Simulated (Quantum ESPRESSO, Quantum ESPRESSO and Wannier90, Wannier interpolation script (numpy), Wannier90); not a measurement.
## Berry curvature and Hall response of 2H CrF2 monolayer

How large a transverse current does the Berry curvature of 2H CrF2 monolayer drive, and how does it follow the filling?

Main program and level: Quantum ESPRESSO and Wannier90; PBE, plane waves, spinors with spin–orbit coupling; Wannier interpolation.

This is a report of a sequence of runs, with most program output left out.

## Step 1: The structure

The cell holds 3 atoms: 1 Cr and 2 F. Cell: a = 2.497 Å, b = 2.497 Å, c = 15.540 Å, α = 90.0°, β = 90.0°, γ = 120.0°. own sheet built from covalent radii, 13 A of vacuum; start for a relaxation. Vacuum lies along c.

Coordinates:

```cif
data_structure
_symmetry_space_group_name_H-M 'P 1'
_symmetry_Int_Tables_number 1
_cell_length_a 2.4970
_cell_length_b 2.4970
_cell_length_c 15.5400
_cell_angle_alpha 90.000
_cell_angle_beta 90.000
_cell_angle_gamma 120.000
_cell_volume 83.91
loop_
_atom_site_label
_atom_site_type_symbol
_atom_site_fract_x
_atom_site_fract_y
_atom_site_fract_z
_atom_site_occupancy
Cr1 Cr 0.00000 0.00000 0.50000 1
F2 F 0.33333 0.66667 0.58168 1
F3 F 0.33333 0.66667 0.41832 1
```

 

## Step 2: Coarse relaxation

The built sheet is only a guess, so atoms and in-plane cell are relaxed first, cheaply: no spin–orbit coupling and a coarse mesh. The height of the cell is held.

The input, relax.in:

```
&control
  calculation = 'vc-relax', prefix = 'w', outdir = './tmp', pseudo_dir = './pseudo', forc_conv_thr = 2e-03, etot_conv_thr = 1e-5, nstep = 45
/
&system
  ibrav = 0, nat = 3, ntyp = 2
  ecutwfc = 85
  occupations = 'smearing', smearing = 'fd', degauss = 0.003675
  nspin = 2
  starting_magnetization(1) = 0.321
/
&electrons
  conv_thr = 1e-09, mixing_beta = 0.4, electron_maxstep = 100
/
&ions
/
&cell
  cell_dofree = '2Dxy', press_conv_thr = 2.0
/
CELL_PARAMETERS angstrom
 2.4970400000 0.0000000000 0.0000000000
 -1.2485200000 2.1625000000 0.0000000000
 0.0000000000 0.0000000000 15.5400000000
ATOMIC_SPECIES
 Cr 1.0 Cr.upf
 F 1.0 F.upf
ATOMIC_POSITIONS crystal
 Cr 0.0000000000 0.0000000000 0.5000000000
 F 0.3333333300 0.6666666700 0.5816782000
 F 0.3333333300 0.6666666700 0.4183218000
K_POINTS automatic
 7 7 1 0 0 0
```

Started as:

```console
OMP_NUM_THREADS=1 mpirun -n 4 pw.x -nk 4 -in relax.in > relax.out
```

It took 88 s on 4 MPI ranks of Intel Xeon Platinum 8488C (Sapphire Rapids), shared host.

Over 9 geometries the lattice constant goes from 2.497 to 2.739 Å and the thickness between the outer atoms from 2.54 to 2.61 Å; the total force ends at 2.0e-4 eV/Å.

## Step 3: Relaxation

A finer mesh and a tighter force limit finish the relaxation; a new start also renews the basis for the changed cell.

The input, relax.in:

```
&control
  calculation = 'vc-relax', prefix = 'w', outdir = './tmp', pseudo_dir = './pseudo', forc_conv_thr = 4e-04, etot_conv_thr = 1e-5, nstep = 45
/
&system
  ibrav = 0, nat = 3, ntyp = 2
  ecutwfc = 85
  occupations = 'smearing', smearing = 'fd', degauss = 0.003675
  nspin = 2
  starting_magnetization(1) = 0.321
/
&electrons
  conv_thr = 1e-09, mixing_beta = 0.4, electron_maxstep = 100
/
&ions
/
&cell
  cell_dofree = '2Dxy', press_conv_thr = 0.5
/
CELL_PARAMETERS angstrom
 2.7386211564 0.0000000000 0.0000000000
 -1.3693105782 2.3717154928 0.0000000000
 0.0000000000 0.0000000000 15.5400000000
ATOMIC_SPECIES
 Cr 1.0 Cr.upf
 F 1.0 F.upf
ATOMIC_POSITIONS crystal
 Cr -0.0000000000 -0.0000000000 0.5000000000
 F 0.3333333333 0.6666666667 0.5839420375
 F 0.3333333333 0.6666666667 0.4160579625
K_POINTS automatic
 9 9 1 0 0 0
```

It took 2.3 min on 4 MPI ranks; 9.1 min of CPU time.

Over 9 geometries the lattice constant goes from 2.739 to 3.022 Å and the thickness between the outer atoms from 2.61 to 2.42 Å; the total force ends at 0.004 eV/Å.

## Step 4: Self-consistent run

Anomalous and spin Hall currents need spin–orbit coupling here, so the states are spinors from the start. The run fixes the density and the energy scale for the windows of the Wannier step. With the coupling on, the direction of the moments lowers the symmetry and decides which components may be finite.

Starting order: parallel moments, majority spin along (0.00, 0.00, 1.00).

The input, scf.in:

```
&control
  calculation = 'scf', prefix = 'w', outdir = './tmp', pseudo_dir = './pseudo'
/
&system
  ibrav = 0, nat = 3, ntyp = 2
  ecutwfc = 80
  occupations = 'smearing', smearing = 'fd', degauss = 0.003675
  nbnd = 39
  noncolin = .true., lspinorb = .true.
  starting_magnetization(1) = 0.321, angle1(1) = 0.0000, angle2(1) = 0.0000
/
&electrons
  conv_thr = 1e-09, mixing_beta = 0.7, mixing_mode = 'plain', electron_maxstep = 100
/
CELL_PARAMETERS angstrom
 3.02169581 0.00000000 0.00000000
 -1.51084791 2.61686533 0.00000000
 0.00000000 0.00000000 15.54000000
ATOMIC_SPECIES
 Cr 1.0 Cr.upf
 F 1.0 F.upf
ATOMIC_POSITIONS crystal
 Cr 0.00000000 0.00000000 0.50000000
 F 0.33333333 0.66666667 0.57793633
 F 0.33333333 0.66666667 0.42206367
K_POINTS automatic
 6 6 1 0 0 0
```

Started as:

```console
OMP_NUM_THREADS=1 mpirun -n 4 pw.x -nk 4 -in scf.in > scf.out
```

It took 41 s on 4 MPI ranks; 2.7 min of CPU time.

Read from the output:

* Fermi energy: -1.669 eV
* magnetization: 0, 0, 4 μB
* absolute magnetization: 4 μB

Spin moment in the sphere by atom:

| atom | x (μB) | y (μB) | z (μB) | size |
| --- | --- | --- | --- | --- |
| Cr1 | 0.00 | 0.00 | 3.21 | 3.21 |
| F2 | 0.00 | 0.00 | 0.05 | 0.05 |
| F3 | 0.00 | 0.00 | 0.05 | 0.05 |

The run ends ferromagnetic, in the typed pattern.

## Step 5: States along a path

A path that lies mostly off the mesh serves as the test of the interpolation.

The input, bands.in:

```
&control
  calculation = 'bands', prefix = 'w', outdir = './tmp', pseudo_dir = './pseudo', verbosity = 'low'
/
&system
  ibrav = 0, nat = 3, ntyp = 2
  ecutwfc = 80
  occupations = 'smearing', smearing = 'fd', degauss = 0.003675
  nbnd = 39
  noncolin = .true., lspinorb = .true.
  starting_magnetization(1) = 0.321, angle1(1) = 0.0000, angle2(1) = 0.0000
/
&electrons
  conv_thr = 1e-09, mixing_beta = 0.7, mixing_mode = 'plain', electron_maxstep = 100, diago_full_acc = .true.
/
CELL_PARAMETERS angstrom
 3.02169581 0.00000000 0.00000000
 -1.51084791 2.61686533 0.00000000
 0.00000000 0.00000000 15.54000000
ATOMIC_SPECIES
 Cr 1.0 Cr.upf
 F 1.0 F.upf
ATOMIC_POSITIONS crystal
 Cr 0.00000000 0.00000000 0.50000000
 F 0.33333333 0.66666667 0.57793633
 F 0.33333333 0.66666667 0.42206367
K_POINTS crystal_b
4
 0.00000000 0.00000000 0.00000000 10
 0.50000000 -0.00000000 0.00000000 10
 0.33333333 0.33333333 0.00000000 10
 0.00000000 0.00000000 0.00000000 10
```

Started as:

```console
OMP_NUM_THREADS=1 mpirun -n 4 pw.x -nk 4 -in bands.in > bands.out
```

It took 63 s on 4 MPI ranks.

## Step 6: States on the Wannier mesh

This interface needs every point of a uniform mesh, without symmetry, and many empty states for the outer window.

The input, nscf.in:

```
&control
  calculation = 'nscf', prefix = 'w', outdir = './tmp', pseudo_dir = './pseudo', verbosity = 'low'
/
&system
  ibrav = 0, nat = 3, ntyp = 2
  ecutwfc = 80
  occupations = 'smearing', smearing = 'fd', degauss = 0.003675
  nbnd = 102
  noncolin = .true., lspinorb = .true.
  starting_magnetization(1) = 0.321, angle1(1) = 0.0000, angle2(1) = 0.0000
  nosym = .true., noinv = .true.
/
&electrons
  conv_thr = 1e-09, mixing_beta = 0.7, mixing_mode = 'plain', electron_maxstep = 100, diago_full_acc = .true.
/
CELL_PARAMETERS angstrom
 3.02169581 0.00000000 0.00000000
 -1.51084791 2.61686533 0.00000000
 0.00000000 0.00000000 15.54000000
ATOMIC_SPECIES
 Cr 1.0 Cr.upf
 F 1.0 F.upf
ATOMIC_POSITIONS crystal
 Cr 0.00000000 0.00000000 0.50000000
 F 0.33333333 0.66666667 0.57793633
 F 0.33333333 0.66666667 0.42206367
K_POINTS crystal
25
 0.0000000000 0.0000000000 0.0000000000 0.04000000
 0.0000000000 0.2000000000 0.0000000000 0.04000000
 0.0000000000 0.4000000000 0.0000000000 0.04000000
 ... (the rest of the uniform mesh)
```

Started as:

```console
OMP_NUM_THREADS=1 mpirun -n 4 pw.x -nk 4 -in nscf.in > nscf.out
```

Elapsed: 3.3 min, on 4 MPI ranks.

## Step 7: Overlaps, projections and spin matrices

Overlaps between neighbouring points give spreads and the position operator; the spin matrices serve the spin current.

The input, pw2wan.in:

```
&inputpp
  outdir = './tmp', prefix = 'w', seedname = 'w'
  write_mmn = .true., write_amn = .true., write_spn = .true., spn_formatted = .true.
/
```

Started as:

```console
OMP_NUM_THREADS=1 mpirun -n 4 pw2wannier90.x -in pw2wan.in > pw2wannier90.out
```

Wall time 33 s (4 MPI ranks); 2.2 min of CPU time.

## Step 8: Wannier90

The subspace is chosen for smoothness across the zone with the frozen states kept; with no localisation steps the functions are the projections of the trial orbitals on that subspace.

The input, w.win:

```
num_wann = 28
num_bands = 94
exclude_bands = 1-8
dis_win_max = 24.87
dis_froz_max = 1.33
dis_num_iter = 40
dis_conv_tol = 1e-7
dis_mix_ratio = 0.8
num_iter = 0
conv_tol = 1e-6
conv_window = 4
num_print_cycles = 50
guiding_centres = true
spinors = true
spn_formatted = true
write_u_matrices = true
begin projections
f=0.000000,0.000000,0.500000:s;d
f=0.333333,0.666667,0.577936:s;p
f=0.333333,0.666667,0.422064:s;p
end projections
begin unit_cell_cart
ang
 3.02169581 0.00000000 0.00000000
 -1.51084791 2.61686533 0.00000000
 0.00000000 0.00000000 15.54000000
end unit_cell_cart
begin atoms_frac
Cr 0.00000000 0.00000000 0.50000000
F 0.33333333 0.66666667 0.57793633
F 0.33333333 0.66666667 0.42206367
end atoms_frac
mp_grid = 5 5 1
begin kpoints
 0.0000000000 0.0000000000 0.0000000000
 0.0000000000 0.2000000000 0.0000000000
 0.0000000000 0.4000000000 0.0000000000
 ... (the rest of the uniform mesh)
end kpoints
```

Started as:

```console
OMP_NUM_THREADS=1 mpirun -n 4 wannier90.x w > wannier90.out
```

Wannier90's subspace iteration was stopped at its cap, which is common practice; the check of the interpolation is the first test of the model.

Read from the output:

```
gauge-invariant spread : 15.54 Å²
diagonal spread        : 0.02513 Å²
off-diagonal spread    : 4.201 Å²
total spread           : 19.76 Å²
```

## Step 9: Check of the interpolation

Before any sum the model is held against the path.

The input, w.win:

```
(the same file with)
geninterp = true
```

Started as:

```console
OMP_NUM_THREADS=1 postw90.x w > geninterp.out
```

Wall time 0.75 s (1 MPI rank).

Wannier model against the run's bands. Electronic bands along the path, in eV, zero at the Fermi level; # counts the bands kept:

| point | #10 | #11 | #12 | #13 | #14 | #15 | #16 | #17 |
| --- | --- | --- | --- | --- | --- | --- | --- | --- |
| Γ | -1.37 | -0.62 | -0.57 | -0.20 | -0.16 | 1.23 | 2.05 | 2.85 |
| halfway | -1.90 | -0.49 | -0.44 | -0.28 | 0.15 | 1.70 | 2.75 | 3.32 |
| M | -1.93 | -0.62 | -0.29 | -0.09 | 0.43 | 1.46 | 2.94 | 3.51 |
| halfway | -1.93 | -0.85 | -0.12 | -0.08 | 0.49 | 1.56 | 3.03 | 3.31 |
| K | -1.85 | -1.10 | -0.06 | 0.01 | 0.54 | 1.74 | 3.12 | 3.14 |
| halfway | -1.97 | -0.49 | -0.41 | -0.26 | 0.23 | 1.63 | 2.80 | 3.37 |
| Γ | -1.37 | -0.62 | -0.57 | -0.20 | -0.16 | 1.23 | 2.05 | 2.85 |

The same for DFT:

| point | #10 | #11 | #12 | #13 | #14 | #15 | #16 | #17 |
| --- | --- | --- | --- | --- | --- | --- | --- | --- |
| Γ | -1.37 | -0.62 | -0.57 | -0.20 | -0.16 | 1.23 | 2.05 | 2.85 |
| M | -1.96 | -0.63 | -0.28 | -0.09 | 0.44 | 1.47 | 2.92 | 3.44 |
| K | -1.83 | -1.10 | -0.06 | 0.02 | 0.54 | 1.70 | 3.04 | 3.11 |
| Γ | -1.37 | -0.62 | -0.57 | -0.20 | -0.16 | 1.23 | 2.05 | 2.85 |

This step gave:

| Item | Value |
| --- | --- |
| miss along the path near the Fermi energy, r.m.s. | 0.0132 eV |
| miss along the path near the Fermi energy, largest | 0.1659 eV |

## Step 10: Hall conductivity by postw90

postw90 sums the same curvature point by point at zero temperature, here on a coarse mesh as a check of size and sign.

The input, w.win:

```
(the same file with)
berry = true
berry_task = ahc
berry_kmesh = 60 60 1
berry_curv_adpt_kmesh = 3
berry_curv_adpt_kmesh_thresh = 100
fermi_energy_min = -2.6686
fermi_energy_max = -0.6686
fermi_energy_step = 0.1
```

Started as:

```console
OMP_NUM_THREADS=1 mpirun -n 4 postw90.x w > ahc.out
```

T = 0 K, mesh [60, 60, 1]. Anomalous Hall conductivity, xy against shift of the Fermi energy, zero at the Fermi energy typed for the model:

| shift of the Fermi energy (eV) | anomalous Hall conductivity, xy (e²/h) |
| --- | --- |
| -1.000 | 0.015 |
| -0.900 | 0.006 |
| -0.800 | 0.004 |
| -0.700 | 0.001 |
| -0.600 | 0.272 |
| -0.500 | -0.044 |
| -0.400 | 0.135 |
| -0.300 | 0.039 |
| -0.200 | -0.984 |
| -0.100 | -0.258 |
| 0.000 | -0.132 |
| 0.100 | -0.06 |
| 0.200 | -0.043 |
| 0.300 | -0.022 |
| 0.400 | -0.01 |
| 0.500 | 0.004 |
| 0.600 | 0 |
| 0.700 | 0 |
| 0.800 | 0 |
| 0.900 | 0 |
| 1.000 | 0 |

The scan is centred on the Fermi energy typed for the model. At zero temperature and on this coarse mesh it is a rough check: at zero shift it gives -0.132 against -0.160 from the script's dense sum, whose Fermi energy is moved by -20 meV.

## Step 11: Interpolation on dense meshes

The Berry curvature peaks sharply where spin–orbit coupling splits states near the Fermi energy, so the sum is repeated on finer meshes, and a temperature smooths the occupation step.

A script takes Wannier90's subspace and gauge as they are, with no iterations of its own, and reads the exact spin matrices. Pairs of states closer than 0.02 eV are damped in the spin and orbital sums (the key broadening serves the optics alone). Meshes are rounded to multiples of the Wannier mesh, and the results are averaged over the point group, which imposes its zeros and equalities. The cell holds 15.5 Å along the normal, vacuum included. Logs give S/cm of that cell; tables and results give the sheet's conductance, and components with a current or field along the normal have no meaning. The axis is that of the majority spin, which the programs print as a positive magnetization.

The input, berry.in:

```
seed = w
model = wannier90
reduce_mesh = true
fermi_energy = -1.66856
temperature = 300
threads = 4
electrons = 20
moments = 0.000 0.000 3.209  -0.000 0.000 0.052  0.000 -0.000 0.052
meshes = 65 65 1  135 135 1  200 200 1
outer_window = -26.6 24.87
frozen_window = -26.6 1.33
broadening = 0.05
plane = -0.5 -0.5 -0.0  1 0 0  0 1 0
plane_points = 61
node_window = 0.2
node_mesh = 14
filled_bands = 20
```

Started as:

```console
python berry.py berry.in
```

Wall time 9.3 s (4 threads); peak memory 0.19 GiB; 26 s of CPU time.

The model follows the run's bands within 1.5 eV of the Fermi energy to 13 meV r.m.s. and 166 meV at worst, inside the 50 and 400 meV that were set as limits.

On the meshes from coarse to fine the Hall conductance at 300 K reads -0.160, -0.160 and -0.160 e²/h. The last step changes it by under 1 %, so at the Fermi energy the sum has settled for this model.

On the meshes from coarse to fine the spin Hall component z:xy at 300 K reads 0.074, 0.074 and 0.074 (hbar/e) e²/h. The value is small.

The hybrid Wannier centre by k along the second vector; 7 of 20 lines; values in fraction of the first vector:

| k along the second vector | 1 | 2 | 3 | 4 | 5 | 6 | 7 |
| --- | --- | --- | --- | --- | --- | --- | --- |
| 0.00 | 0.011 | 0.288 | 0.311 | 0.311 | 0.325 | 0.328 | 0.33 |
| 0.05 | 0.011 | 0.279 | 0.311 | 0.312 | 0.318 | 0.325 | 0.328 |
| 0.10 | 0.011 | 0.247 | 0.311 | 0.311 | 0.313 | 0.325 | 0.327 |
| 0.15 | 0.011 | 0.216 | 0.31 | 0.31 | 0.315 | 0.327 | 0.327 |
| 0.20 | 0 | 0.011 | 0.193 | 0.309 | 0.31 | 0.318 | 0.326 |
| 0.25 | 0 | 0.011 | 0.177 | 0.308 | 0.309 | 0.32 | 0.324 |
| 0.30 | 0 | 0.0110 | 0.167 | 0.307 | 0.309 | 0.322 | 0.323 |
| 0.35 | 0 | 0.01 | 0.161 | 0.306 | 0.309 | 0.322 | 0.324 |
| 0.40 | 0 | 0.01 | 0.158 | 0.304 | 0.308 | 0.321 | 0.326 |
| 0.45 | 0 | 0.009 | 0.156 | 0.303 | 0.308 | 0.321 | 0.327 |
| 0.50 | 0 | 0.009 | 0.156 | 0.303 | 0.308 | 0.321 | 0.328 |
| 0.55 | 0 | 0.009 | 0.155 | 0.303 | 0.308 | 0.321 | 0.327 |
| 0.60 | 0 | 0.01 | 0.155 | 0.304 | 0.308 | 0.321 | 0.326 |
| 0.65 | 0 | 0.01 | 0.156 | 0.306 | 0.308 | 0.322 | 0.324 |
| 0.70 | 0 | 0.011 | 0.159 | 0.307 | 0.308 | 0.322 | 0.323 |
| 0.75 | 0 | 0.011 | 0.164 | 0.308 | 0.308 | 0.32 | 0.324 |
| 0.80 | 0 | 0.011 | 0.173 | 0.307 | 0.309 | 0.317 | 0.326 |
| 0.85 | 0.012 | 0.182 | 0.306 | 0.31 | 0.315 | 0.327 | 0.327 |
| 0.90 | 0.012 | 0.184 | 0.302 | 0.311 | 0.313 | 0.326 | 0.327 |
| 0.95 | 0.011 | 0.128 | 0.294 | 0.311 | 0.312 | 0.325 | 0.328 |
| 1.00 | 0.011 | 0.288 | 0.311 | 0.311 | 0.325 | 0.328 | 0.33 |

The flow of the hybrid Wannier centres of the lowest 20 bands gives Chern number -1; the Fermi energy cuts bands, so no quantised response follows.

(Part 1 of 2 ends here.)

[Logs and program files are shortened in this print: banners, set-up blocks, solver, clock and traceback lines can be left out without a mark of their own.]

[Logs are printed without paths, hosts, clocks, repeated set-up lines and the standing remarks that a program may print on its own settings, such as how far it seeks lower states.]

[Hosts, paths, dates, database ids (printed as entryN), source tags and the programs' standing remarks are cut or masked in the printed files.]

[Where a cell is said to come from a database of computed structures, the database is the Materials Project.]

[Lattice constants of own cells that a recipe calls measured were typed without a cited source.]

[This study's Quantum ESPRESSO runs used version 7.5.]
